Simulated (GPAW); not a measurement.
# Core-hole calculation of the Sn K edge in SnO2 (Pnnm), part 2 of 4

Aim: the dependence of the Sn K near-edge features of SnO2 (Pnnm) on volume.

GPAW 26.7.0; X-ray absorption from dipole matrix elements to empty bands, plane-wave PAW LDA.

So far. Step 2 (The field without a hole): The mesh shows a gap of 0.68 eV, so the hole is first treated in a charged cell, without the excited electron.

## 4. Spectrum with FCH, Sn atom 1

The holes are 5.8 Å apart. In GPAW the data set carries the hole's charge, so charge=0 means a charged cell and charge=-1 a neutral one. The excited electron is left out and a uniform background balances the charge. After the field has converged, empty bands are computed with the density fixed and the dipole matrix elements are summed.

The absorber has 6 O at 2.09 Å (octahedral, site symmetry 2/m).

The input, xas.py:

```python
import numpy as np
from ase import Atoms
from ase.parallel import parprint, paropen
from gpaw import GPAW, PW, FermiDirac, Mixer, MixerDif, setup_paths
from gpaw.test import gen
setup_paths.insert(0, '.')
gen('Sn', name='fch1s', xcname='LDA', corehole=(1, 0, 1), write_xml=True)
from gpaw.mpi import world
world.barrier()

atoms = Atoms('Sn4O8',
    cell=[[-4.788004, 0, -3.240898],
     [4.788004, 0, -3.240898],
     [0, -4.866582, -3.240898]],
    scaled_positions=[[0, 0, 0],
     [0.5, 0.5, 0],
     [0.75, 0.25, 0.5],
     [0.25, 0.75, 0.5],
     [0.9854065, 0.6935515, 0.321042],
     [0.4854065, 0.1935515, 0.321042],
     [0.0564485, 0.2645935, 0.178958],
     [0.5564485, 0.7645935, 0.178958],
     [0.4435515, 0.2354065, 0.821042],
     [0.9435515, 0.7354065, 0.821042],
     [0.0145935, 0.3064485, 0.678958],
     [0.5145935, 0.8064485, 0.678958]],
    pbc=True)
atoms.calc = calc = GPAW(legacy_gpaw=True, mode=PW(500, force_complex_dtype=True), xc='LDA', setups={0: 'fch1s'},
    kpts={'size': (4, 4, 4), 'gamma': True}, occupations=FermiDirac(0.02),
    charge=0, mixer=Mixer(0.1, 5, 50), maxiter=150,
    convergence={'density': 0.0001, 'eigenstates': 1e-6}, txt='scf.txt')
energy = atoms.get_potential_energy() + calc.get_reference_energy()
ef = calc.get_fermi_level()
out = dict(energy=energy, fermi=ef, forces=atoms.get_forces().tolist())
parprint(f'all-electron energy {energy:.4f} eV, Fermi level {ef:.4f} eV')
ev = np.array([[calc.get_eigenvalues(k, s) for k in range(len(calc.get_ibz_k_points()))] for s in range(calc.get_number_of_spins())])
out['homo'], out['lumo'], out['counts'] = ev[ev < ef].max(), ev[ev > ef].min(), sorted(set((ev < ef).sum((0, 2)).tolist()))
out['filled'] = (ev[:, 0] < ef).sum(1).tolist()

from ase.units import Ha
from gpaw.xas import dipole_matrix_elements
nb = int(calc.get_number_of_electrons() / 2) + 93
top, nb = nb, nb + 8 + nb // 12
nscf = calc.fixed_density(kpts={'size': (5, 5, 5), 'gamma': True}, nbands=nb,
    convergence={'bands': top, 'eigenstates': 5e-3}, maxiter=60, txt='nscf.txt')
cell = atoms.cell.array
ops = [cell.T @ U.T @ np.linalg.inv(cell.T) for U in nscf.wfs.kd.symmetry.op_scc]
filled = [52]  # bands filled in the ground state, by spin
E = np.arange(-6, 34, 0.1)
fwhm = np.interp(E, [4, 25], [8.49, 8.49])
Y, X, zero, highest = 0, 0, 1e9, 1e9
for spin in range(nscf.get_number_of_spins()):
    wfs = nscf.wfs
    mine = wfs.bd.get_slice()  # this rank's bands
    A = dipole_matrix_elements(wfs.setups[0])
    eps = np.zeros((wfs.kd.nibzkpts, nb))
    d = np.zeros((3, A.shape[1], wfs.kd.nibzkpts, nb), complex)
    for kpt in wfs.kpt_u:
        if kpt.s == spin and 0 in kpt.P_ani:
            eps[kpt.k, mine] = kpt.eps_n * Ha
            d[:, :, kpt.k, mine] = (kpt.weight * wfs.nspins / 2) ** 0.5 * np.inner(A, kpt.P_ani[0])
    world.sum(eps)
    world.sum(d)
    T = np.einsum('amkn,bmkn->abkn', d, d.conj()).real
    T = sum(np.einsum('ai,ijkn,bj->abkn', R, T, R) for R in ops) / len(ops)
    empty = np.ones_like(eps, bool) & (np.arange(nb) >= filled[spin])
    zero, highest = min(zero, eps[empty].min()), min(highest, eps[:, top - 1].min())
    lines = [(eps, T, empty)] if spin == 0 else lines + [(eps, T, empty)]
for eps, T, empty in lines:
    f = np.einsum('aakn->akn', T).reshape(3, -1)
    x = eps.ravel() - zero
    w = np.interp(x, E, fwhm) / 2.35482
    g = np.exp(-0.5 * ((E[:, None] - x) / w) ** 2) / (w * (2 * np.pi) ** 0.5)
    Y = Y + (f * empty.ravel()) @ g.T
    X = X + (f * ~empty.ravel()) @ g.T
out.update(E=E.round(2).tolist(), xas=Y.tolist(), xes=X.tolist(), zero=zero, valid=highest - zero, nk=len(eps), nb=nb)
for i in range(0, len(E), 10):
    parprint(f'{E[i]:7.2f}', *(f'{v:10.3e}' for v in Y[:, i]))
import json
with paropen('out.json', 'w') as f:
    json.dump(out, f)
```

Command:

```bash
$ OMP_NUM_THREADS=1 mpirun -n 4 gpaw python xas.py
```

Numbers of over 12 decimals in the logs are rounded to 6 here.

The program printed:

```text
Input parameters:
  convergence: {density: 0.0001,
                eigenstates: 1e-06}
  kpts: {gamma: True,
         size: (4, 4, 4)}
  maxiter: 150
  mixer: {backend: pulay,
          beta: 0.1,
          method: separate,
          nmaxold: 5,
          weight: 50}
  mode: {ecut: 500.0,
         force_complex_dtype: True,
         name: pw}
  occupations: {fixmagmom: False,
                name: fermi-dirac,
                width: 0.02}
  setups: {0: fch1s}

Initialize ...

[... PAW data sets ...]

Reference energy: -658421.094069  # eV

Spin-paired calculation

[... convergence settings ...]
Symmetries present (total): 4
  [... symmetry matrices ...]

64 k-points: 4 x 4 x 4 Monkhorst-Pack grid + [1/8,1/8,1/8]
24 k-points in the irreducible part of the Brillouin zone
       k-points in crystal coordinates                weights
   0:     0.00000000    0.00000000    0.00000000          1/64
   1:     0.00000000    0.00000000    0.25000000          2/64
   2:     0.00000000    0.00000000    0.50000000          1/64
   3:     0.25000000   -0.25000000   -0.25000000          2/64
   4:     0.25000000   -0.25000000    0.00000000          2/64
   5:     0.25000000   -0.25000000    0.25000000          2/64
   6:     0.25000000   -0.25000000    0.50000000          2/64
   7:     0.25000000    0.00000000   -0.25000000          4/64
   8:     0.25000000    0.00000000    0.00000000          4/64
   9:     0.25000000    0.00000000    0.25000000          4/64
          ...
  23:     0.50000000    0.50000000    0.50000000          1/64

Wave functions: Plane wave expansion
  Cutoff energy: 500.000 eV
  Number of coefficients (min, max): 3810, 3867
  Pulay-stress correction: 0.000000 eV/Ang^3 (de/decut=0.000000)
  Using FFTW library
  Wavefunction extrapolation:
    Improved wavefunction reuse through dual PAW basis

Occupation numbers: Fermi-Dirac:
  width: 0.0200  # eV

Eigensolver
   Davidson(niter=2)

Densities:
  Coarse grid: 32*32*32 grid
  Fine grid: 64*64*64 grid
  Total Charge: 1.000000

Density mixing:
  Method: separate
  Backend: pulay
  Linear mixing parameter: 0.1
  old densities: 5
  Width of damping distribution: 1.1
  Damping of long wavelength oscillations: 50

[... Hamiltonian set-up ...]
Number of atoms: 12
Number of atomic orbitals: 68
Number of bands in calculation: 67
Number of valence electrons: 104
Bands to converge: occupied

... initialized

Initializing position-dependent things.

Density initialized from atomic densities
Creating initial wave functions:
  67 bands from LCAO basis set

                Sn

                  O

                Sn
           O
                 OO
        Sn          Sn
           O
           O
                 O

           O

Atomic positions and initial magnetic moments

Positions:
   0 Sn     0.000000    0.000000    0.000000    ( 0.0000,  0.0000,  0.0000)
   1 Sn     0.000000    0.000000   -3.240898    ( 0.0000,  0.0000,  0.0000)
   2 Sn    -2.394002   -2.433291   -4.861347    ( 0.0000,  0.0000,  0.0000)
   3 Sn     2.394002   -2.433291   -4.861347    ( 0.0000,  0.0000,  0.0000)
   4 O     -1.397403   -1.562377   -6.481796    ( 0.0000,  0.0000,  0.0000)
   5 O     -1.397403   -1.562377   -3.240898    ( 0.0000,  0.0000,  0.0000)
   6 O      0.996599   -0.870914   -1.620449    ( 0.0000,  0.0000,  0.0000)
   7 O      0.996599   -0.870914   -4.861347    ( 0.0000,  0.0000,  0.0000)
   8 O     -0.996599   -3.995668   -4.861347    ( 0.0000,  0.0000,  0.0000)
   9 O     -0.996599   -3.995668   -8.102245    ( 0.0000,  0.0000,  0.0000)
  10 O      1.397403   -3.304205   -3.240898    ( 0.0000,  0.0000,  0.0000)
  11 O      1.397403   -3.304205   -6.481796    ( 0.0000,  0.0000,  0.0000)

Unit cell:
           periodic     x           y           z      points  spacing
  1. axis:    yes   -4.788004    0.000000   -3.240898    32     0.1469
[...]
iter:  13   -99.007581c  -7.57c -3.99
iter:  14   -99.007578c  -7.41c -4.19c

Converged after 14 iterations.

Dipole moment: (-0.000000, 0.000000, -0.000000) |e|*Ang

Energy contributions relative to reference atoms: (reference = -658421.094069)

Kinetic:        +20.480100
Potential:      -32.940267
External:        +0.000000
XC:             -85.402096
Entropy (-ST):   -0.000011
Local:           -1.145310
SIC:             +0.000000
--------------------------
Free energy:    -99.007583
Extrapolated:   -99.007578

Showing only first 2 kpts
 Kpt  Band  Eigenvalues  Occupancy
  0    50      4.58058    2.00000
  0    51      4.88769    2.00000
  0    52      5.29235    0.00188
  0    53      8.48537    0.00000

  1    50      4.54194    2.00000
  1    51      4.80410    2.00000
  1    52      6.46572    0.00000
[...]
Fermi level: 5.15293

Gap: 0.313 eV
Transition (v -> c):
  (s=0, k=4, n=51, [0.25, -0.25, 0.00]) -> (s=0, k=0, n=52, [0.00, 0.00, 0.00])
Direct/indirect transitions are different
Direct gap: 0.405 eV
Transition at: (s=0, k=0, n=51, [0.00, 0.00, 0.00])

Forces in eV/Ang:
  0 Sn    0.00000    0.00000    0.00000
  1 Sn    0.00000    0.00000    0.00000
  2 Sn    0.00000    0.00000    1.00236
  3 Sn    0.00000    0.00000   -1.00236
  4 O     0.43537    0.68806    0.00000
  5 O    -0.13271    0.03293    0.00000
  6 O    -0.78412    0.59567    1.03606
  7 O    -0.78412    0.59567   -1.03606
  8 O     0.78412   -0.59567    1.03606
  9 O     0.78412   -0.59567   -1.03606
 10 O    -0.43537   -0.68806    0.00000
 11 O     0.13271   -0.03293    0.00000
Scalar-relativistic atomic LDA calculation for Sn (Tin, Z=50)
Core hole in 1s state (1s occupation: 1.0)
750 radial gridpoints.
|------------------------------------------------|
|------------------------------------------------|
[... the atom generator's iteration count ...]

Energy contributions:
-------------------------
Kinetic:    +5276.056261
XC:          -143.890541
Potential: -10225.661103
-------------------------
Total:      -5093.495383

state      eigenvalue         ekin         rmax
-----------------------------------------------
1s^1.0 : -1088.196241  1367.904766        0.019
2s^2.0 :  -167.334963   290.036643        0.105
2p^6.0 :  -152.111082   277.465433        0.083
3s^2.0 :   -33.069662    83.401320        0.303
3p^6.0 :   -27.833859    78.099019        0.294
3d^10.0:   -19.332510    71.560928        0.244
4s^2.0 :    -5.688765    22.953194        0.727
4p^6.0 :    -4.044466    19.741147        0.763
4d^10.0:    -1.556882    13.630167        0.846
5s^2.0 :    -0.761474     3.525616        1.879
5p^2.0 :    -0.450294     2.286700        2.241
-----------------------------------------------
(units: Bohr and Hartree)

Generating PAW setup
Kinetic energy of the core from tauc = 5260.686108729569
Cutoffs:
rc(s)=2.270
rc(p)=2.400
rc(d)=2.240
rc(vbar)=2.250
rc(comp)=2.260
rc(nct)=2.400

Kinetic energy of the core states: 5128.129960
Charge: 1.0
Core electrons: 35.0
Valence electrons: 14.0
Pseudo-core charge: 0.221958
Shape function alpha=1.958
Pseudo-electron charge 6.372038
state    eigenvalue         norm
--------------------------------
5s(2) :    -0.761474     1.228420
*s    :     0.238526
5p(2) :    -0.450294     1.048618
*p    :     0.549706
4d(10):    -1.556882     0.159600
*d    :    -0.556882
--------------------------------

Diagonalizing with gridspacing h=0.050

state   all-electron     PAW
-------------------------------
5s:      -0.761474    -0.762236
5p:      -0.450294    -0.451667
4d:      -1.556882    -1.557625
*f:                   -0.025424
-------------------------------
<dir> UserWarning: Initial realspace grid (30,30,32) inconsistent with symmetries.
  warnings.warn(
<dir> UserWarning: Using symmetrized grid: (32,32,32).

  warnings.warn('Using symmetrized grid: ({},{},{}).\n'.format(*N_c))
<dir> UserWarning: Initial realspace grid (30,30,32) inconsistent with symmetries.
  warnings.warn(
<dir> UserWarning: Initial realspace grid (30,30,32) inconsistent with symmetries.
  warnings.warn(
<dir> UserWarning: Using symmetrized grid: (32,32,32).

  warnings.warn('Using symmetrized grid: ({},{},{}).\n'.format(*N_c))
<dir> UserWarning: Using symmetrized grid: (32,32,32).

  warnings.warn('Using symmetrized grid: ({},{},{}).\n'.format(*N_c))
<dir> UserWarning: Initial realspace grid (30,30,32) inconsistent with symmetries.
  warnings.warn(
<dir> UserWarning: Using symmetrized grid: (32,32,32).

  warnings.warn('Using symmetrized grid: ({},{},{}).\n'.format(*N_c))
all-electron energy -658520.1016 eV, Fermi level 5.1529 eV
[...]
31.00  9.759e-09  1.015e-08  8.068e-09
  32.00  9.231e-09  9.997e-09  7.736e-09
  33.00  8.995e-09  1.003e-08  7.628e-09
```

Wall time 90 s (4 MPI ranks of Intel Xeon Platinum 8488C (Sapphire Rapids), shared host); peak memory 0.48 GiB; 6 min of CPU time.

The Sn K spectrum, Sn atom 1, full core hole (charged cell) (energy from the lowest empty level; intensity scaled to a mean of 1 over the first 20 eV; polarised curves are means over the symmetry-equivalent atoms):

| E (eV) | isotropic | ε ∥ x | ε ∥ y | ε ∥ z |
| --- | --- | --- | --- | --- |
| -2.00 | 0.08 | 0.09 | 0.09 | 0.06 |
| -1.25 | 0.12 | 0.14 | 0.14 | 0.09 |
| -0.50 | 0.18 | 0.21 | 0.21 | 0.13 |
| 0.25 | 0.26 | 0.30 | 0.30 | 0.19 |
| 1.00 | 0.37 | 0.41 | 0.42 | 0.27 |
| 1.75 | 0.50 | 0.55 | 0.56 | 0.38 |
| 2.50 | 0.65 | 0.71 | 0.72 | 0.51 |
| 3.25 | 0.81 | 0.88 | 0.89 | 0.66 |
| 4.00 | 0.98 | 1.06 | 1.06 | 0.83 |
| 4.75 | 1.16 | 1.22 | 1.23 | 1.02 |
| 5.50 | 1.31 | 1.37 | 1.38 | 1.20 |
| 6.25 | 1.45 | 1.48 | 1.49 | 1.37 |
| 7.00 | 1.54 | 1.55 | 1.55 | 1.52 |
| 7.75 | 1.60 | 1.58 | 1.58 | 1.63 |
| 8.50 | 1.60 | 1.56 | 1.55 | 1.70 |
| 9.25 | 1.57 | 1.51 | 1.49 | 1.71 |
| 10.00 | 1.50 | 1.42 | 1.40 | 1.67 |
| 10.75 | 1.40 | 1.32 | 1.29 | 1.59 |
| 11.50 | 1.28 | 1.20 | 1.17 | 1.48 |
| 12.25 | 1.16 | 1.09 | 1.06 | 1.35 |
| 13.00 | 1.05 | 0.98 | 0.96 | 1.21 |
| 13.75 | 0.94 | 0.88 | 0.88 | 1.07 |
| 14.50 | 0.86 | 0.80 | 0.81 | 0.95 |
| 15.25 | 0.78 | 0.73 | 0.76 | 0.85 |
| 16.00 | 0.72 | 0.68 | 0.73 | 0.77 |
| 16.75 | 0.68 | 0.64 | 0.70 | 0.71 |
| 17.50 | 0.65 | 0.61 | 0.67 | 0.67 |
| 18.25 | 0.62 | 0.59 | 0.65 | 0.63 |
| 19.00 | 0.61 | 0.57 | 0.63 | 0.61 |
| 19.75 | 0.59 | 0.57 | 0.62 | 0.59 |
| 20.50 | 0.58 | 0.57 | 0.60 | 0.58 |
| 21.25 | 0.58 | 0.58 | 0.58 | 0.57 |
| 22.00 | 0.57 | 0.59 | 0.57 | 0.56 |
| 22.75 | 0.57 | 0.60 | 0.56 | 0.55 |
| 23.50 | 0.57 | 0.61 | 0.55 | 0.54 |
| 24.25 | 0.56 | 0.62 | 0.54 | 0.53 |
| 25.00 | 0.56 | 0.62 | 0.54 | 0.52 |
| 25.75 | 0.55 | 0.61 | 0.53 | 0.51 |
| 26.50 | 0.54 | 0.60 | 0.52 | 0.49 |
| 27.25 | 0.52 | 0.58 | 0.51 | 0.47 |
| 28.00 | 0.50 | 0.55 | 0.50 | 0.45 |
| 28.75 | 0.48 | 0.52 | 0.49 | 0.42 |
| 29.50 | 0.46 | 0.49 | 0.48 | 0.40 |
| 30.25 | 0.44 | 0.46 | 0.47 | 0.38 |
| 31.00 | 0.42 | 0.44 | 0.46 | 0.36 |
| 31.75 | 0.41 | 0.42 | 0.45 | 0.35 |

Main maxima below 29 eV (height): 8.2 eV (1.61). A K edge sees empty p states on the absorber.

The energy difference (zero at 29255 eV) isn't read as a photon energy: for so heavy an absorber the terms left out (the hole's spin, the functional's error) amount to tens of eV or more.

## 5. Reference energy of the supercell

The cell changes for the next run, so it gets a reference energy of its own.

The cell differs from the one that the last finished run ended in (a 5.782 → 5.664 Å, b 5.782 → 5.664 Å, c 5.847 → 5.728 Å).

The input, scf.py:

```python
import numpy as np
from ase import Atoms
from ase.parallel import parprint, paropen
from gpaw import GPAW, PW, FermiDirac, Mixer, MixerDif, setup_paths
from gpaw.test import gen
setup_paths.insert(0, '.')
gen('Sn', name='nch1s', xcname='LDA', corehole=(1, 0, 0), write_xml=True)
from gpaw.mpi import world
world.barrier()

atoms = Atoms('Sn4O8',
    cell=[[-4.69026221, 0, -3.17473866],
     [4.69026221, 0, -3.17473866],
     [0, -4.76723612, -3.17473866]],
    scaled_positions=[[0, 0, 0],
     [0.5, 0.5, 0],
     [0.75, 0.25, 0.5],
     [0.25, 0.75, 0.5],
     [0.9854065, 0.6935515, 0.321042],
     [0.4854065, 0.1935515, 0.321042],
     [0.0564485, 0.2645935, 0.178958],
     [0.5564485, 0.7645935, 0.178958],
     [0.4435515, 0.2354065, 0.821042],
     [0.9435515, 0.7354065, 0.821042],
     [0.0145935, 0.3064485, 0.678958],
     [0.5145935, 0.8064485, 0.678958]],
    pbc=True)
atoms.calc = calc = GPAW(legacy_gpaw=True, mode=PW(500, force_complex_dtype=True), xc='LDA', setups={0: 'nch1s'},
    kpts={'size': (4, 4, 4), 'gamma': True}, occupations=FermiDirac(0.02),
    charge=0, mixer=Mixer(0.1, 5, 50), maxiter=150,
    convergence={'density': 0.0001, 'eigenstates': 1e-6}, txt='scf.txt')
energy = atoms.get_potential_energy() + calc.get_reference_energy()
ef = calc.get_fermi_level()
out = dict(energy=energy, fermi=ef, forces=atoms.get_forces().tolist())
parprint(f'all-electron energy {energy:.4f} eV, Fermi level {ef:.4f} eV')
ev = np.array([[calc.get_eigenvalues(k, s) for k in range(len(calc.get_ibz_k_points()))] for s in range(calc.get_number_of_spins())])
out['homo'], out['lumo'], out['counts'] = ev[ev < ef].max(), ev[ev > ef].min(), sorted(set((ev < ef).sum((0, 2)).tolist()))
out['filled'] = (ev[:, 0] < ef).sum(1).tolist()
import json
with paropen('out.json', 'w') as f:
    json.dump(out, f)
```

Command:

```bash
$ OMP_NUM_THREADS=1 mpirun -n 4 gpaw python scf.py
```

The program printed:

```text
Input parameters:
  convergence: {density: 0.0001,
                eigenstates: 1e-06}
  kpts: {gamma: True,
         size: (4, 4, 4)}
  maxiter: 150
  mixer: {backend: pulay,
          beta: 0.1,
          method: separate,
          nmaxold: 5,
          weight: 50}
  mode: {ecut: 500.0,
         force_complex_dtype: True,
         name: pw}
  occupations: {fixmagmom: False,
                name: fermi-dirac,
[...]
*s    :     0.603157
5p(2) :    -0.142200     1.024228
*p    :     0.857800
4d(10):    -0.952163     0.215312
*d    :     0.047837
--------------------------------

Diagonalizing with gridspacing h=0.050

state   all-electron     PAW
-------------------------------
5s:      -0.396843    -0.397377
5p:      -0.142200    -0.142842
4d:      -0.952163    -0.953074
*f:                    0.066259
-------------------------------
all-electron energy -687769.9774 eV, Fermi level 6.4165 eV
[key lines of the parts left out:]
Converged after 12 iterations.
Dipole moment: (-0.000000, -0.000000, 0.000000) |e|*Ang
Free energy:    -84.365616
Fermi level: 6.41648
```

It took 27 s on 4 MPI ranks; peak memory 0.28 GiB; 1.8 min of CPU time.

Reference energy: -687769.977 eV with the cores included.

## 6. Spectrum with FCH, Sn atom 1

Shorter bonds are expected to push antibonding states and scattering resonances up, and longer ones down; the cell is scaled to test that.

Changed against the first core-hole run: volume scale from 1 to 0.94.

xas.py: that of step 4 with these lines changed.

```diff
@@ -11,5 +11,5 @@
 atoms = Atoms('Sn4O8',
-    cell=[[-4.788004, 0, -3.240898],
-     [4.788004, 0, -3.240898],
-     [0, -4.866582, -3.240898]],
+    cell=[[-4.69026221, 0, -3.17473866],
+     [4.69026221, 0, -3.17473866],
+     [0, -4.76723612, -3.17473866]],
     scaled_positions=[[0, 0, 0],
@@ -41,3 +41,3 @@
 from gpaw.xas import dipole_matrix_elements
-nb = int(calc.get_number_of_electrons() / 2) + 93
+nb = int(calc.get_number_of_electrons() / 2) + 87
 top, nb = nb, nb + 8 + nb // 12
```

Command:

```bash
$ OMP_NUM_THREADS=1 mpirun -n 4 gpaw python xas.py
```

The program printed:

```text
Input parameters:
  convergence: {density: 0.0001,
                eigenstates: 1e-06}
  kpts: {gamma: True,
         size: (4, 4, 4)}
  maxiter: 150
  mixer: {backend: pulay,
          beta: 0.1,
          method: separate,
          nmaxold: 5,
          weight: 50}
  mode: {ecut: 500.0,
         force_complex_dtype: True,
         name: pw}
  occupations: {fixmagmom: False,
                name: fermi-dirac,
[...]
*d    :    -0.556882
--------------------------------

Diagonalizing with gridspacing h=0.050

state   all-electron     PAW
-------------------------------
5s:      -0.761474    -0.762236
5p:      -0.450294    -0.451667
4d:      -1.556882    -1.557625
*f:                   -0.025424
-------------------------------
all-electron energy -658521.5233 eV, Fermi level 6.1384 eV
[...]
32.00  9.466e-09  9.977e-09  7.791e-09
  33.00  8.837e-09  9.702e-09  7.384e-09
[key lines of the parts left out:]
Converged after 14 iterations.
Dipole moment: (-0.000000, -0.000000, 0.000000) |e|*Ang
Free energy:   -100.429231
Fermi level: 6.13839
```

The job ended after 88 s (4 MPI ranks; peak memory 0.46 GiB; 5.8 min of CPU time).

| E (eV) | first run | this run |
| --- | --- | --- |
| -2.0 | 0.08 | 0.08 |
| -1.0 | 0.14 | 0.13 |
| 0.0 | 0.24 | 0.22 |
| 1.0 | 0.37 | 0.35 |
| 2.0 | 0.54 | 0.52 |
| 3.0 | 0.75 | 0.72 |
| 4.0 | 0.98 | 0.94 |
| 5.0 | 1.21 | 1.16 |
| 6.0 | 1.41 | 1.36 |
| 7.0 | 1.54 | 1.50 |
| 8.0 | 1.60 | 1.57 |
| 9.0 | 1.58 | 1.57 |
| 10.0 | 1.50 | 1.50 |
| 11.0 | 1.36 | 1.38 |
| 12.0 | 1.20 | 1.24 |
| 13.0 | 1.05 | 1.09 |
| 14.0 | 0.91 | 0.96 |
| 15.0 | 0.80 | 0.85 |
| 16.0 | 0.72 | 0.76 |
| 17.0 | 0.67 | 0.70 |
| 18.0 | 0.63 | 0.66 |
| 19.0 | 0.61 | 0.63 |
| 20.0 | 0.59 | 0.61 |
| 21.0 | 0.58 | 0.60 |
| 22.0 | 0.57 | 0.59 |
| 23.0 | 0.57 | 0.59 |
| 24.0 | 0.57 | 0.58 |
| 25.0 | 0.56 | 0.58 |
| 26.0 | 0.55 | 0.57 |
| 27.0 | 0.53 | 0.55 |
| 28.0 | 0.50 | 0.53 |
| 29.0 | 0.47 | 0.50 |
| 30.0 | 0.44 | 0.46 |
| 31.0 | 0.42 | 0.43 |
| 32.0 | 0.40 | 0.41 |

Against the first run the r.m.s. difference is 3 %. The highest intensity below 24 eV goes from 8.2 eV (1.61) to 8.4 eV (1.58).

The photon energy of the zero moves by +0.15 eV.

(Continued in part 3 of 4.)

[Banner, clock and machine lines of the logs are left out without a mark of their own.]

[Logs are printed without paths, hosts, clocks, repeated set-up lines and the standing remarks that a program may print on its own settings, such as how far it seeks lower states.]

[Hosts, paths, dates, database ids (printed as entryN), source tags and the programs' standing remarks are cut or masked in the printed files.]

[Lists of maxima count a maximum above −3 eV only where it reaches 4 % of the highest in the window and stands out from its surroundings by 2 % of it (1.5 % where it reaches 55 %); shoulders and weaker maxima are passed over, and of the rest the first, up to two pre-edge ones and the few strongest are named.]
